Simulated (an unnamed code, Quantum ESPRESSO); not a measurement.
# The work function of Ti(0001), 4 layers, one monolayer of H on top sites, level by level, part 3 of 7

How much energy does it take to lift an electron out of Ti(0001), 4 layers, one monolayer of H on top sites, and how far do the settings matter?

Quantum ESPRESSO 7.5; plane-wave DFT, PBE, GBRV ultrasoft pseudopotentials; geometry and cross-check by the unnamed code with PAW datasets.

So far. Step 4 (Electrostatic potential): The vacuum is flat to 0.8 meV/Å, so its level is well defined. Inside the slab the curve depends on the local part of the pseudopotentials; only the vacuum level has a meaning of its own. Step 5 (Macroscopic average): Where the running mean is not flat inside, average.x's window, rounded to the grid, doesn't match the spacings there.

### 6. Density by pp.x

plot_num = 0 writes the valence density.

The input, rho.in:

```
&inputpp
  prefix = 'scf'
  outdir = './out'
  filplot = 'rho.dat'
  plot_num = 0
/
```

Command:

```bash
$ OMP_NUM_THREADS=1 mpirun -n 4 pp.x -in rho.in > rho.out
```

The log of the run:

```text
[banner, memory and clock lines left out]
Program POST-PROC v.7.5 starts

          URL

     ./out/scf.save/

     IMPORTANT: XC functional enforced from input :
     Exchange-correlation= PBE
                           (   1   4   3   4   0   0   0)
     Any further DFT definition will be discarded
     Please, verify this is what you really want

     Check: negative core charge=   -0.000003

     negative rho (up, down):  7.069E-03 0.000E+00

     Adding external electric field

     Computed dipole along edir(3) :
        Dipole               -0.1629 Ry au,         -0.4140 Debye
        Dipole field         -0.0015 Ry au,

        Potential amp.        0.1460 Ry
        Total length         47.2164 bohr

     Calling punch_plot, plot_num =   0
     Writing data to file  rho.dat
     Message from routine chdens:
     namelist plot not found or invalid, exiting
```

This step gave:

- electrons by integration: 49.00 e

The valence density, planar mean oscillates, so the rows of the table below give means over windows of 2.31 Å about each position, cut where the curve ends. Its maxima inside the range that stand out by 2 % of the span (Å: e/Å³): 8.3: 1.40, 10.6: 1.40, 13.0: 1.41, 15.4: 1.44, 17.0: 0.178. Its minima: 9.5: 0.191, 11.8: 0.194, 14.1: 0.180, 16.4: 0.144.

Mean over planes. Table of valence density, planar mean by z; means over each step:

```csv
z (Å),"valence density, planar mean (e/Å³)"
3.46,9.3e-5
5.77,0.0119
8.08,0.657
10.39,0.687
12.70,0.687
15.01,0.673
17.32,0.0973
19.63,5.6e-4
21.94,0
```

Valence density in the ca plane at fractional y = 0.000, with atoms of Ti and H within 0.2 Å of it. It is the smooth field of the valence electrons, not physical close to the nuclei.

Values in e/Å³, 5 rows by 16 columns, each cell a mean:
```
0.2 0.4 5.0 1.3 0.2 0.2 1.1 5.1 0.6 0.4 0.0 0.0 0.0 0.0 0.0 0.0
0.3 0.2 0.5 0.2 0.3 0.3 0.2 0.5 0.1 0.1 0.0 0.0 0.0 0.0 0.0 0.0
0.5 0.2 0.2 0.2 0.4 0.4 0.2 0.2 0.1 0.0 0.0 0.0 0.0 0.0 0.0 0.0
0.3 0.2 1.3 0.4 0.2 0.2 0.4 1.4 0.2 0.1 0.0 0.0 0.0 0.0 0.0 0.0
0.2 0.5 5.7 1.9 0.2 0.2 1.8 5.9 0.9 0.6 0.0 0.0 0.0 0.0 0.0 0.0
```
Columns run along c (16.0 Å, from fractional 0.32 to 0.93 of the cell), rows up along a (3.0 Å). Atoms in or near the plane, at fractional coordinates: Ti at (0.41, 0.00), Ti at (0.59, 0.00), H at (0.66, 0.00).

The density integrates to 49.000 electrons, as the 49 of the input ask.

### 7. Projected density of states

Projections on atomic orbitals tell which layers and orbitals hold the states near the zero of energy.

The input, pdos.in:

```
&projwfc
  prefix = 'scf'
  outdir = './out'
  filpdos = 'pdos'
  Emin = -6.599
  Emax = 5.401
  DeltaE = 0.1
  ngauss = 0
  degauss = 0.01
/
```

Command:

```bash
$ OMP_NUM_THREADS=1 mpirun -n 4 projwfc.x -in pdos.in > pdos.out
```

The log of the run:

```text
[banner, memory and clock lines left out]
Program PROJWFC v.7.5 starts

          URL

     ./out/scf.save/

     IMPORTANT: XC functional enforced from input :
     Exchange-correlation= PBE
                           (   1   4   3   4   0   0   0)
     Any further DFT definition will be discarded
     Please, verify this is what you really want

     Check: negative core charge=   -0.000003

     negative rho (up, down):  7.069E-03 0.000E+00

     Adding external electric field

     Computed dipole along edir(3) :
        Dipole               -0.1629 Ry au,         -0.4140 Debye
        Dipole field         -0.0015 Ry au,

        Potential amp.        0.1460 Ry
        Total length         47.2164 bohr

     Gaussian broadening (read from input): ngauss,degauss=   0    0.010000

     Calling projwave ....
     one sub-group per band group will be used

     linear algebra parallelized on   4 procs

  Problem Sizes
  natomwfc =           41
  nx       =           21
  nbnd     =           30
  nkstot   =           74
  npwx     =         1454
  nkb      =           74

     Atomic states used for projection
     (read from pseudopotential files):

     state #   1: atom   1 (Ti ), wfc  1 (l=0 m= 1)
     state #   2: atom   1 (Ti ), wfc  2 (l=1 m= 1)
     state #   3: atom   1 (Ti ), wfc  2 (l=1 m= 2)
     state #   4: atom   1 (Ti ), wfc  2 (l=1 m= 3)
     state #   5: atom   1 (Ti ), wfc  3 (l=0 m= 1)
     state #   6: atom   1 (Ti ), wfc  4 (l=2 m= 1)
     state #   7: atom   1 (Ti ), wfc  4 (l=2 m= 2)
     state #   8: atom   1 (Ti ), wfc  4 (l=2 m= 3)
     state #   9: atom   1 (Ti ), wfc  4 (l=2 m= 4)
     state #  10: atom   1 (Ti ), wfc  4 (l=2 m= 5)
     state #  11: atom   2 (Ti ), wfc  1 (l=0 m= 1)
     state #  12: atom   2 (Ti ), wfc  2 (l=1 m= 1)
     state #  13: atom   2 (Ti ), wfc  2 (l=1 m= 2)
     state #  14: atom   2 (Ti ), wfc  2 (l=1 m= 3)
     state #  15: atom   2 (Ti ), wfc  3 (l=0 m= 1)
     state #  16: atom   2 (Ti ), wfc  4 (l=2 m= 1)
     state #  17: atom   2 (Ti ), wfc  4 (l=2 m= 2)
     state #  18: atom   2 (Ti ), wfc  4 (l=2 m= 3)
     state #  19: atom   2 (Ti ), wfc  4 (l=2 m= 4)
     state #  20: atom   2 (Ti ), wfc  4 (l=2 m= 5)
     state #  21: atom   3 (Ti ), wfc  1 (l=0 m= 1)
     state #  22: atom   3 (Ti ), wfc  2 (l=1 m= 1)
     state #  23: atom   3 (Ti ), wfc  2 (l=1 m= 2)
     state #  24: atom   3 (Ti ), wfc  2 (l=1 m= 3)
     state #  25: atom   3 (Ti ), wfc  3 (l=0 m= 1)
     state #  26: atom   3 (Ti ), wfc  4 (l=2 m= 1)
     state #  27: atom   3 (Ti ), wfc  4 (l=2 m= 2)
     state #  28: atom   3 (Ti ), wfc  4 (l=2 m= 3)
     state #  29: atom   3 (Ti ), wfc  4 (l=2 m= 4)
     state #  30: atom   3 (Ti ), wfc  4 (l=2 m= 5)
     state #  31: atom   4 (Ti ), wfc  1 (l=0 m= 1)
     state #  32: atom   4 (Ti ), wfc  2 (l=1 m= 1)
     state #  33: atom   4 (Ti ), wfc  2 (l=1 m= 2)
     state #  34: atom   4 (Ti ), wfc  2 (l=1 m= 3)
     state #  35: atom   4 (Ti ), wfc  3 (l=0 m= 1)
     state #  36: atom   4 (Ti ), wfc  4 (l=2 m= 1)
     state #  37: atom   4 (Ti ), wfc  4 (l=2 m= 2)
     state #  38: atom   4 (Ti ), wfc  4 (l=2 m= 3)
     state #  39: atom   4 (Ti ), wfc  4 (l=2 m= 4)
     state #  40: atom   4 (Ti ), wfc  4 (l=2 m= 5)
     state #  41: atom   5 (H  ), wfc  1 (l=0 m= 1)

[... projections of each state ...]
Lowdin Charges:

     Atom #   1: total charge =  11.6607, s =  3.0908,
     Atom #   1: total charge =  11.6607, p =  5.9900, pz=  1.9969, px=  1.9966, py=  1.9966,
     Atom #   1: total charge =  11.6607, d =  2.5799, dz2=  0.4643, dxz=  0.4937, dyz=  0.4937, dx2-y2=  0.5641, dxy=  0.5641,
     Atom #   2: total charge =  11.6474, s =  3.0399,
     Atom #   2: total charge =  11.6474, p =  5.9902, pz=  1.9963, px=  1.9970, py=  1.9970,
     Atom #   2: total charge =  11.6474, d =  2.6173, dz2=  0.5756, dxz=  0.4834, dyz=  0.4834, dx2-y2=  0.5375, dxy=  0.5375,
     Atom #   3: total charge =  11.6447, s =  3.0433,
     Atom #   3: total charge =  11.6447, p =  5.9899, pz=  1.9962, px=  1.9968, py=  1.9968,
     Atom #   3: total charge =  11.6447, d =  2.6115, dz2=  0.5850, dxz=  0.4429, dyz=  0.4429, dx2-y2=  0.5704, dxy=  0.5704,
     Atom #   4: total charge =  11.4974, s =  2.9651,
     Atom #   4: total charge =  11.4974, p =  5.9860, pz=  1.9938, px=  1.9961, py=  1.9961,
     Atom #   4: total charge =  11.4974, d =  2.5463, dz2=  0.7956, dxz=  0.3128, dyz=  0.3128, dx2-y2=  0.5625, dxy=  0.5625,
     Atom #   5: total charge =   1.2688, s =  1.2688,
     Atom #   5: total charge =   1.2688, p =  0.0000, pz=  0.0000, px=  0.0000, py=  0.0000,
     Atom #   5: total charge =   1.2688, d =  0.0000, dz2=  0.0000, dxz=  0.0000, dyz=  0.0000, dx2-y2=  0.0000, dxy=  0.0000,
     Spilling Parameter:   0.0261
```

This step gave:

| Quantity | Value |
| --- | --- |
| spilling of the projection | 0.0261 |

Projected DOS an atom over height of the atomic layer and energy from the Fermi level. Columns are the atomic layers from the bottom up.

Values in states/eV, 22 rows by 5 columns, each cell a mean:
```
2.21 1.39 1.92 2.45 0.20
2.56 1.12 1.33 1.81 0.12
1.70 0.95 1.21 0.78 0.15
1.56 1.67 1.27 1.22 0.17
1.26 1.00 0.91 1.05 0.16
0.86 1.23 1.36 1.52 0.56
1.01 1.19 1.05 1.08 0.56
0.62 0.92 1.06 0.96 0.57
0.41 0.58 0.56 0.46 0.34
0.31 0.37 0.40 0.39 0.23
0.21 0.17 0.24 0.20 0.13
0.21 0.25 0.25 0.28 0.11
0.11 0.15 0.11 0.16 0.04
0.11 0.17 0.16 0.17 0.04
0.05 0.11 0.12 0.09 0.02
0.02 0.07 0.10 0.05 0.01
0.01 0.03 0.04 0.02 0.00
0.00 0.00 0.00 0.00 0.00
0.00 0.00 0.00 0.00 0.00
0.00 0.00 0.00 0.00 0.00
0.00 0.00 0.00 0.00 0.00
0.00 0.00 0.00 0.00 0.00
```
Columns: height of the atomic layer (Å) from 8.3 to 17.1 (not evenly spaced); rows upwards: energy from the Fermi level (eV) from -8.00 to 0.600.

The atomic orbitals miss 2.6 % of the occupied states, so charges and projections are rough.

### 8. Ground state: open boundaries by the effective screening medium

The effective screening medium with bc1 puts vacuum on both sides and removes the images along the normal. The slab must sit about z = 0, symmetry is kept, and the .esm1 file holds the planar potential.

The input, esm.in:

```
&control
  prefix = 'esm'
  outdir = './out'
  pseudo_dir = './pseudo'
  calculation = 'scf'
  tprnfor = .true.
/
&system
  ibrav = 0
  nat = 5
  ntyp = 2
  ecutwfc = 40
  ecutrho = 200
  occupations = 'smearing'
  smearing = 'mv'
  degauss = 0.02
  assume_isolated = 'esm'
  esm_bc = 'bc1'
/
&electrons
  conv_thr = 1e-07
  mixing_beta = 0.4
  electron_maxstep = 120
  mixing_mode = 'local-TF'
/
ATOMIC_SPECIES
  Ti  47.8670  ti_pbe_v1.4.uspp.F.UPF
  H   1.0080  h_pbe_v1.4.uspp.F.UPF
CELL_PARAMETERS angstrom
  2.95000000002073 0.00000000000000 0.00000000000000
  1.47500000001037 2.55477494118205 0.00000000000000
  0.00000000000000 0.00000000000000 26.02690000000000
ATOMIC_POSITIONS crystal
  Ti  0.666666666667 0.666666666667 -0.168718932632
  Ti  0.000000000000 0.000000000000 -0.078723581632
  Ti  0.666666666667 0.666666666667 0.010121148682
  Ti  0.000000000000 0.000000000000 0.101462171440
  H   -0.000000000000 0.000000000000 0.168718932632
K_POINTS automatic
  12 12 1 0 0 0
```

Command:

```bash
$ OMP_NUM_THREADS=1 mpirun -n 4 pw.x -nk 4 -in esm.in > esm.out
```

The log of the run:

```text
[banner, memory and clock lines left out]
Program PWSCF v.7.5 starts
[citation notice left out]

[...]
Message from routine setup:
[...]
bravais-lattice index     =            0
     lattice parameter (alat)  =       5.5747  a.u.
     unit-cell volume          =    1323.7126 (a.u.)^3
     number of atoms/cell      =            5
     number of atomic types    =            2
     number of electrons       =        49.00
     number of Kohn-Sham states=           30
     kinetic-energy cutoff     =      40.0000  Ry
     charge density cutoff     =     200.0000  Ry
     scf convergence threshold =      1.0E-07
     mixing beta               =       0.4000
     number of iterations used =            8  local-TF  mixing
     Exchange-correlation=  SLA  PW   PBX  PBC
                           (   1   4   3   4   0   0   0)

     Effective Screening Medium Method
     Boundary Conditions: Vacuum-Slab-Vacuum
     total charge in unit cell        =   0.0000
     grid points for fit at edges     =        4

[...]
PseudoPot. # 1 for Ti read from file:
     ./pseudo/ti_pbe_v1.4.uspp.F.UPF
     Pseudo is Ultrasoft + core correction, Zval = 12.0
     Generated by new atomic code, or converted to UPF format
     Using radial grid of  851 points,  6 beta functions with:
                l(1) =   0
                l(2) =   0
                l(3) =   1
                l(4) =   1
                l(5) =   2
                l(6) =   2
     Q(r) pseudized with  6 coefficients,  rinner =    1.000   1.000   1.000
                                                       1.000   1.000

     PseudoPot. # 2 for H  read from file:
     ./pseudo/h_pbe_v1.4.uspp.F.UPF
     Pseudo is Ultrasoft, Zval =  1.0
     Generated by new atomic code, or converted to UPF format
     Using radial grid of  615 points,  2 beta functions with:
                l(1) =   0
                l(2) =   0
     Q(r) pseudized with  8 coefficients,  rinner =    0.700

     atomic species   valence    mass     pseudopotential
     Ti               12.00    47.86700     Ti( 1.00)
     H                 1.00     1.00800     H ( 1.00)

      6 Sym. Ops. (no inversion) found

[...]
number of k points=    19  Marzari-Vanderbilt smearing, width (Ry)=  0.0200
[...]
Dense  grid:    63437 G-vectors     FFT dimensions: (  25,  25, 225)

     Smooth grid:    45343 G-vectors     FFT dimensions: (  24,  24, 200)

     Check: negative core charge=   -0.000003

     Initial potential from superposition of free atoms

     starting charge      44.9998, renormalised to      49.0000

     negative rho (up, down):  1.093E-02 0.000E+00
     Starting wfcs are   41 randomized atomic wfcs

     Self-consistent Calculation

     iteration #  1     ecut=    40.00 Ry     beta= 0.40
     Davidson diagonalization with overlap
     ethr =  1.00E-02,  avg # of iterations =  7.3

     negative rho (up, down):  1.479E-02 0.000E+00

     total energy              =    -477.64929113 Ry
     estimated scf accuracy    <      88.77794188 Ry

     iteration #  2     ecut=    40.00 Ry     beta= 0.40
[...]
negative rho (up, down):  3.112E-02 0.000E+00

[...]
total energy              =    -477.19209544 Ry
     estimated scf accuracy    <      15.79494627 Ry

     iteration #  3     ecut=    40.00 Ry     beta= 0.40
[...]
negative rho (up, down):  6.947E-02 0.000E+00

[...]
total energy              =    -476.03268669 Ry
     estimated scf accuracy    <      10.74553164 Ry

     iteration #  4     ecut=    40.00 Ry     beta= 0.40
[...]
c_bands:  1 eigenvalues not converged
[...]
negative rho (up, down):  4.201E-02 0.000E+00

[...]
total energy              =    -477.68662059 Ry
     estimated scf accuracy    <     110.26938262 Ry

     iteration #  5     ecut=    40.00 Ry     beta= 0.40
[...]
negative rho (up, down):  3.921E-02 0.000E+00

[...]
total energy              =    -478.07375512 Ry
     estimated scf accuracy    <      31.30548586 Ry

     iteration #  6     ecut=    40.00 Ry     beta= 0.40
[...]
negative rho (up, down):  3.719E-02 0.000E+00

[...]
total energy              =    -478.03425283 Ry
     estimated scf accuracy    <      21.77543142 Ry

[...]
iteration # 59     ecut=    40.00 Ry     beta= 0.40
[...]
negative rho (up, down):  6.837E-03 0.000E+00

[...]
total energy              =    -477.98918576 Ry
     estimated scf accuracy    <       0.00000026 Ry

     iteration # 60     ecut=    40.00 Ry     beta= 0.40
[...]
negative rho (up, down):  6.841E-03 0.000E+00

[...]
total energy              =    -477.98918678 Ry
     estimated scf accuracy    <       0.00000022 Ry

     iteration # 61     ecut=    40.00 Ry     beta= 0.40
[...]
negative rho (up, down):  6.839E-03 0.000E+00

[...]
total energy              =    -477.98918786 Ry
     estimated scf accuracy    <       0.00000010 Ry

     iteration # 62     ecut=    40.00 Ry     beta= 0.40
[...]
negative rho (up, down):  6.838E-03 0.000E+00

[...]
End of self-consistent calculation

          k = 0.0000 0.0000 0.0000 (  5715 PWs)   bands (ev):

   -62.3979 -62.3418 -62.2504 -62.1443 -38.8459 -38.7265 -38.4805 -38.3707
   -38.3707 -38.3641 -38.3641 -38.2545 -38.2246 -38.2246 -38.1453 -38.1453
   -11.2774 -10.4426  -9.3405  -8.4046  -7.9551  -5.5444  -5.2175  -4.9517
    -4.7678  -4.7600  -4.7277  -4.7203  -4.7197  -4.6153

          k = 0.0000 0.0962 0.0000 (  5701 PWs)   bands (ev):

   -62.3931 -62.3367 -62.2458 -62.1407 -38.8354 -38.7220 -38.4858 -38.4014
   -38.3922 -38.3780 -38.3713 -38.2723 -38.2342 -38.2322 -38.1723 -38.1509
   -11.0914 -10.2696  -9.1807  -8.2556  -7.8348  -5.5849  -5.3085  -5.2043
    -4.9617  -4.8758  -4.7209  -4.6527  -4.6030  -4.5399

[...]
the Fermi energy is    -5.4536 ev

!    total energy              =    -477.98919038 Ry
     estimated scf accuracy    <       0.00000003 Ry
     smearing contrib. (-TS)   =      -0.00244071 Ry
     internal energy E=F+TS    =    -477.98674966 Ry

     The total energy is F=E-TS. E is the sum of the following terms:
     one-electron contribution =    6493.37806038 Ry
     hartree contribution      =   -3263.94182366 Ry
     xc contribution           =     -72.64002184 Ry
     ewald contribution        =   -3634.78296454 Ry

     convergence has been achieved in  62 iterations

     negative rho (up, down):  6.838E-03 0.000E+00

     Forces acting on atoms (cartesian axes, Ry/au):

     atom    1 type  1   force =     0.00000000    0.00000000    0.01999489
     atom    2 type  1   force =     0.00000000    0.00000000   -0.01916907
     atom    3 type  1   force =    -0.00000000   -0.00000000    0.00042530
     atom    4 type  1   force =     0.00000000    0.00000000   -0.00151863
     atom    5 type  2   force =     0.00000000    0.00000000    0.00035054

     Total force =     0.027746     Total SCF correction =     0.000721

[...]
```

Read from the output:

```
free energy                                                    : -6503.3742 eV
Fermi energy                                                   : -5.454 eV
vacuum line at the lower end of the cell, over the Fermi level : 4.412 eV
vacuum line at the upper end of the cell, over the Fermi level : 6.495 eV
```

The potential energy, planar mean oscillates, so the rows of the table below give means over windows of 1 Å about each position, cut where the curve ends. Its maxima inside the range that stand out by 2 % of the span (Å: eV): -3.2: -0.180, -0.9: -0.530, 1.5: -0.299. Its minima: -4.4: -19.6, -2.1: -19.3, 0.2: -19.3, 2.7: -19.7.

Electrostatic potential energy of an electron; zero at the Fermi level. Table of potential energy, planar mean by z; means over each step:

z (Å), potential energy, planar mean (eV) and a bar from the least value:
```
      -12        4.4 ###########################
      -11        4.4 ###########################
      -10        4.4 ###########################
       -9        4.4 ###########################
       -8        4.4 ###########################
       -7        4.2 ###########################
       -6        2.6 #########################
       -5       -8.4 ##########
       -4      -12.0 #####
       -3       -2.9 #################
       -2      -15.6 
       -1       -2.5 ##################
        0      -13.9 ##
        1       -6.0 #############
        2       -7.5 ###########
        3      -13.0 ####
        4        1.8 ########################
        5        5.3 ############################
        6        6.4 ##############################
        7        6.5 ##############################
        8        6.5 ##############################
        9        6.5 ##############################
       10        6.5 ##############################
       11        6.5 ##############################
       12        6.5 ##############################
```

The vacuum levels are read from the outermost 0.7 Å of the cell on either side.

The run needed 62 iterations to bring the estimated error under 1e-07 Ry; the largest force on any atom, held or free, is 0.51 eV/Å.

The upper level is 6.495 eV against 6.490 eV from the periodic run.

(Continued in part 4 of 7.)

[Logs are printed without paths, hosts, clocks, repeated set-up lines and the standing remarks that a program may print on its own settings, such as how far it seeks lower states.]

[Hosts, paths, dates, database ids (printed as entryN), source tags and the programs' standing remarks are cut or masked in the printed files.]

[Maps of the electrostatic potential energy from the unnamed code leave out the sawtooth potential of an applied field or a dipole correction, so their vacuum need not be flat; planar profiles and work functions include it.]
